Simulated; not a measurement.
Planning a run of the program on AlN (honeycomb monolayer). The input:

```yaml
crystal:
  lattice:
    - [3.1264613863, 0.0, 0.0]
    - [-1.5632306931, 2.7075949845, 0.0]
    - [0.0, 0.0, 23.2]
  atoms:
    - { symbol: Al, position: [0.3333333333, 0.6666666667, 0.5000000517] }
    - { symbol: "N", position: [0.6666666667, 0.3333333333, 0.4999999483] }
  periodic: [true, true, false]
kpoints:
  mp_grid: { grid: [9, 9, 1] }
hamiltonian:
  xc: pbe
  pseudopotentials: { kind: paw, paw: { folder: soft_1 } }
scf:
  occupations: { method: fixed }
gw:
  n_empty_bands: 176
  ecut_chi: 54.0
  qp_bands: [v2, c2]
  qp_kpoints: band_edges
  screening: { model: contour_deformation }
```

```sh
dft run input.yaml --threads 4 --pin off --max-ram 17510MiB --backend cpu --events-out ev --progress --plain --runs-dir out
```

How long will it take on 4 threads of Arm Neoverse V1, shared host, and how much memory?

It took 56 s; on shared hardware allow 28 s to 1.9 min. Peak host memory was 1.0 GiB. The sizes that set the cost: 3809 plane waves a state, 12 irreducible k points, 180 bands summed, 153 plane waves in the screening and 8 SCF cycles.

The screening grows as filled bands × empty bands × pairs of k points, times the square of the screening basis for the matrix.

[Paths, hosts, dates, memory and timing lines, banners, echoed tables and standing remarks are left out of the program output.]

[Logs are printed without paths, hosts, clocks, repeated set-up lines and the standing remarks that a program may print on its own settings, such as how far it seeks lower states.]

[Runs of the session that timed out or met a known fault of the program may be left out.]

[Cells called generated may have been cut or substituted from an entry of the Crystallography Open Database or the Materials Project.]

[Hosts, paths, dates, database ids (printed as entryN), source tags and the programs' standing remarks are cut or masked in the printed files.]
